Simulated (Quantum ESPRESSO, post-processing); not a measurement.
# CaF2 (fluorite type): gap and tunnelling decay against the lattice constant, part 4 of 4

Aim: the equilibrium lattice constant of CaF2 (fluorite type), and how gap and tunnelling decay along [001] change around it.

Quantum ESPRESSO 7.5; plane-wave DFT, PBE, GBRV ultrasoft pseudopotentials.

So far. Step 6 (Ground state, a = 5.528 Å): The run needed 11 iterations to bring the estimated error under 1e-09 Ry.

## 10. SCF with pw.x, a = 5.86 Å

File a4.scf.in:

```
&control
  prefix = 'a4.scf'
  outdir = './out'
  pseudo_dir = './pseudo'
  calculation = 'scf'
  tprnfor = .true.
/
&system
  ibrav = 0
  nat = 6
  ntyp = 2
  ecutwfc = 40
  ecutrho = 200
  occupations = 'fixed'
  nbnd = 28
/
&electrons
  conv_thr = 1e-09
  mixing_beta = 0.6
  electron_maxstep = 120
/
ATOMIC_SPECIES
  Ca  40.0780  ca_pbe_v1.uspp.F.UPF
  F   18.9984  f_pbe_v1.4.uspp.F.UPF
CELL_PARAMETERS angstrom
  4.14364573775317 0.00000000000000 0.00000000000000
  0.00000000000000 4.14364573775317 0.00000000000000
  0.00000000000000 0.00000000000000 5.86000000000000
ATOMIC_POSITIONS crystal
  Ca  0.000000000000 0.000000000000 0.000000000000
  F   0.500000000000 0.000000000000 0.250000000000
  F   0.000000000000 0.500000000000 0.250000000000
  Ca  0.500000000000 0.500000000000 0.500000000000
  F   0.500000000000 0.000000000000 0.750000000000
  F   0.000000000000 0.500000000000 0.750000000000
K_POINTS automatic
  6 6 6 0 0 0
```

Launch:

```bash
$ OMP_NUM_THREADS=1 mpirun -n 4 pw.x -nk 4 -in a4.scf.in > a4.scf.out
```

The program printed:

```text
[banner, memory and clock lines left out]
Program PWSCF v.7.5 starts
[...]
Message from routine setup:
[...]
number of electrons       =        48.00
     number of Kohn-Sham states=           28
     kinetic-energy cutoff     =      40.0000  Ry
     charge density cutoff     =     200.0000  Ry
[...]
number of k points=    40
[...]
Dense  grid:    32565 G-vectors     FFT dimensions: (  36,  36,  50)
[...]
Starting wfcs are   36 randomized atomic wfcs
[...]
estimated scf accuracy    <       0.78725904 Ry
[...]
estimated scf accuracy    <       0.51379985 Ry
[...]
estimated scf accuracy    <       0.00726002 Ry
[...]
estimated scf accuracy    <       0.00516519 Ry
[...]
estimated scf accuracy    <       0.00167154 Ry
[...]
estimated scf accuracy    <       0.00009692 Ry
[...]
estimated scf accuracy    <       0.00002450 Ry
[...]
estimated scf accuracy    <       0.00000107 Ry
[...]
estimated scf accuracy    <       0.00000045 Ry
[...]
highest occupied, lowest unoccupied level (ev):     1.5622    7.6948
!    total energy              =    -345.37477594 Ry
     estimated scf accuracy    <          7.8E-10 Ry
[...]
one-electron contribution =    -162.37251095 Ry
     hartree contribution      =     102.13673066 Ry
     xc contribution           =     -61.34244263 Ry
     ewald contribution        =    -223.79655302 Ry
     convergence has been achieved in  10 iterations
[...]
Total force =     0.000002     Total SCF correction =     0.000008
[...]
```

The job ended after 8 s (4 MPI ranks of Intel Xeon 6975P-C (Granite Rapids), shared host; peak memory 0.41 GiB; 31 s of CPU time).

Numbers from this step:

| Property | Result |
| --- | --- |
| free energy | -4699.0632 eV |
| valence top, on the run's zero | 1.562 eV |
| conduction bottom, on the run's zero | 7.695 eV |
| gap by band count | 6.133 eV |

## 11. Complex bands with pwcond.x, a = 5.86 Å

File a4.cbs.in:

```
&inputcond
  outdir = './out'
  prefixl = 'a4.scf'
  band_file = 'a4.cbs'
  ikind = 0
  ewind = 4.0
  epsproj = 1e-05
  nz1 = 7
  energy0 = 9.99
  denergy = -0.37
/
3
  0.00000000 0.00000000 1.00000000
  0.50000000 0.00000000 1.00000000
  0.50000000 0.50000000 1.00000000
31
```

Launch:

```bash
$ OMP_NUM_THREADS=1 mpirun -n 4 pwcond.x -in a4.cbs.in > a4.cbs.out
```

The program printed:

```text
[banner, memory and clock lines left out]
Program PWCOND v.7.5 starts
[citation notice left out]

[...]
./out/a4.scf.save/

     IMPORTANT: XC functional enforced from input :
     Exchange-correlation= PBE
                           (   1   4   3   4   0   0   0)
     Any further DFT definition will be discarded
     Please, verify this is what you really want

     Check: negative core charge=   -0.000001
     Reading collected, re-writing distributed wavefunctions

===== INPUT FILE containing the left lead =====

     GEOMETRY:

[...]
Right moving states:
   k1(2pi/a)   k2(2pi/a)   E-Ef (eV)
  -0.4503966  -0.0000000  -0.7400000
  -0.4503966  -0.0000000  -0.7400000
 Left moving states:
   k1(2pi/a)   k2(2pi/a)   E-Ef (eV)
   0.4503966  -0.0000000  -0.7400000
   0.4503966  -0.0000000  -0.7400000

---  E-Ef =   -1.1100000  k =    0.5000000   0.5000000
---  ie =         31  ik =          3
 Nchannels of the left tip =            2
 Right moving states:
   k1(2pi/a)   k2(2pi/a)   E-Ef (eV)
   0.3171968  -0.0000000  -1.1100000
   0.3171968  -0.0000000  -1.1100000
 Left moving states:
   k1(2pi/a)   k2(2pi/a)   E-Ef (eV)
  -0.3171968  -0.0000000  -1.1100000
  -0.3171968  -0.0000000  -1.1100000

[...]
```

It took 70 s on 4 MPI ranks; peak memory 0.33 GiB; 4.7 min of CPU time.

Read from the output:

| Item | Value |
| --- | --- |
| peak of the smallest κ at (1/2, 0) | 0.688 Å⁻¹ |

K across = (0, 0) in the cell's reciprocal vectors; values within 0.0025 1/Å of each other count once, columns are sorted by size at each energy, a dash where no further value was kept. Table of Im kz of the slowest decaying states by energy, zero at the highest filled level of the SCF mesh:

| energy (eV) | decay 1 (Å⁻¹) | decay 2 (Å⁻¹) | decay 3 (Å⁻¹) |
| --- | --- | --- | --- |
| -1.11 | 0.478 | 0.847 | 1.32 |
| -0.74 | 0.576 | 0.804 | 1.30 |
| 0.00 | 0.199 | 0.643 | 1.25 |
| 0.37 | 0.291 | 0.311 | 0.839 |
| 1.11 | 0.423 | 0.46 | 1.01 |
| 1.48 | 0.455 | 0.508 | 1.06 |
| 2.22 | 0.49 | 0.574 | 1.10 |
| 2.59 | 0.497 | 0.595 | 1.08 |
| 2.96 | 0.498 | 0.611 | 1.05 |
| 3.70 | 0.479 | 0.63 | 1 |
| 4.07 | 0.46 | 0.633 | 0.966 |
| 4.81 | 0.395 | 0.628 | 0.882 |
| 5.18 | 0.346 | 0.62 | 0.834 |
| 5.92 | 0.172 | 0.59 | 0.719 |
| 6.29 | 0.566 | 0.647 | 0.813 |
| 6.66 | 0.535 | 0.558 | 0.781 |
| 7.40 | 0.189 | 0.44 | 0.7 |
| 7.77 | 0.067 | 0.361 | 0.595 |
| 8.51 | 0.445 | 1.05 | 1.55 |
| 8.88 | 0.529 | 0.977 | 1.53 |
| 9.62 | 0.573 | 0.598 | 1.03 |
| 9.99 | 0.399 | 0.613 | 0.659 |

## 12. The series side by side

Energy, gap and decay by lattice constant:

```
a (Å)  energy over the lowest (eV a cell)  gap on the mesh (eV)  slowest κ at mid-gap (1/Å)      at k across  peak of κ at the zone centre (1/Å)
5.196                               0.724                  8.23                       0.541  the zone centre                                   -
5.362                               0.142                  7.63                       0.528  the zone centre                                   -
5.528                               0.000                  7.08                       0.517  the zone centre                                   -
5.694                               0.180                  6.58                       0.506  the zone centre                                   -
5.860                               0.595                  6.13                       0.496  the zone centre                                   -
```

## 13. Worked from the printed numbers

Through 10 Å of barrier T ∝ exp(−2κd) is exp(−20 × 0.541) = 2e-05 at a = 5.196 Å and exp(−20 × 0.496) = 4.9e-05 at 5.860 Å, interfaces aside.

## 14. Outcome

```
lattice constant of least energy              : 5.510 Å
at a = 5.196 Å: gap, slowest decay at mid-gap : 8.23 eV, 0.541 1/Å
at a = 5.362 Å: gap, slowest decay at mid-gap : 7.63 eV, 0.528 1/Å
at a = 5.528 Å: gap, slowest decay at mid-gap : 7.08 eV, 0.517 1/Å
at a = 5.694 Å: gap, slowest decay at mid-gap : 6.58 eV, 0.506 1/Å
at a = 5.860 Å: gap, slowest decay at mid-gap : 6.13 eV, 0.496 1/Å
```

**Reading.** At a = 5.528 Å, the point nearest the energy minimum, the gap is 7.08 eV and the slowest state decays with κ = 0.517 1/Å at mid-gap (PBE, GBRV ultrasoft). A third-order Birch-Murnaghan fit puts the least energy at a = 5.510 Å. As the lattice grows from 5.20 to 5.86 Å the gap falls (8.23 to 6.13 eV) and the slowest decay at mid-gap falls (0.541 to 0.496 1/Å). Of the three points across the current, the slowest decay belongs to the zone centre throughout. In a two-band model κ at mid-gap is 0.5123 √(m* E_g/4) with m* in electron masses; the values here ask for m* of 0.54 to 0.61, while κ/E_g runs from 0.066 to 0.081 1/(Å eV). κ at mid-gap is interpolated between grid points. Where the gap is indirect this mass is a fitting number, not a band mass. The structure type is imposed. Only three points across the current were solved, and the gap is that of the SCF mesh. A semilocal gap is too small, and so are decay constants deep inside it.

[Logs are printed without paths, hosts, clocks, repeated set-up lines and the standing remarks that a program may print on its own settings, such as how far it seeks lower states.]

[Hosts, paths, dates, database ids (printed as entryN), source tags and the programs' standing remarks are cut or masked in the printed files.]

[Maps of the electrostatic potential energy from the unnamed code leave out the sawtooth potential of an applied field or a dipole correction, so their vacuum need not be flat; planar profiles and work functions include it.]
